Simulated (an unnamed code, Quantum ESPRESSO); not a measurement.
# 1T-ZrSe2, 1 layer: the energy at a withheld member of a series

How the rows were computed: Quantum ESPRESSO 7.5, PBE, GBRV ultrasoft. Cell and atoms are first relaxed; each strained cell is then held and the atoms relax in it. A periodic run with 15 Å of vacuum in the starting cell gives the vacuum levels, and bands follow along a path. The series steps biaxial strain. Energies count from the lowest.

| biaxial strain | energy (eV) |
| --- | --- |
| -4 % | 0.1036 |
| -3 % | 0.0580 |
| -2 % | 0.0254 |
| -1 % | 0.0062 |
| 0 % | 0.0000 |
| 1 % | 0.0058 |
| 3 % | 0.0505 |
| 4 % | 0.0878 |

To predict: What is the energy at 2 %?

**Worked estimate.** The rows at 1 % and 3 % give a slope of (0.0505 − (0.0058))/(3 − (1)) = 0.02235, so a straight line gives 0.0282 eV. A parabola through these and the row at 0 % gives 0.0226 eV.

**Check.** 0.0229 eV. The line misses by +0.0053 and the parabola by −0.0003 eV. The parabola does better.

Caveats: Semilocal gaps are too small; the 1×1 cell can't ripple over many cells under compression as a free sheet would. No spin-orbit coupling.

Measured cost of this study's runs, whether or not they are used above (PBE, ZrSe2, 3 atoms), all on 8 MPI ranks of Arm Neoverse V2, shared host:

| program | run | k-mesh | cutoff | runs | wall time |
| --- | --- | --- | --- | --- | --- |
| Quantum ESPRESSO's pw.x | relaxation of atoms | 12×12×1 | 50 Ry | 9 | 13 to 64 s each |
| Quantum ESPRESSO's pw.x | SCF | 12×12×1 | 40 Ry | 9 | 7.6 to 8.5 s each |
| Quantum ESPRESSO's pp.x | post-processing | – | – | 9 | 0.83 to 0.86 s each |
| Quantum ESPRESSO's pw.x | bands at fixed density | – | 40 Ry | 9 | 12 to 13 s each |

Each time is that of one step. Some steps read the files of earlier runs, which need not all be listed here.
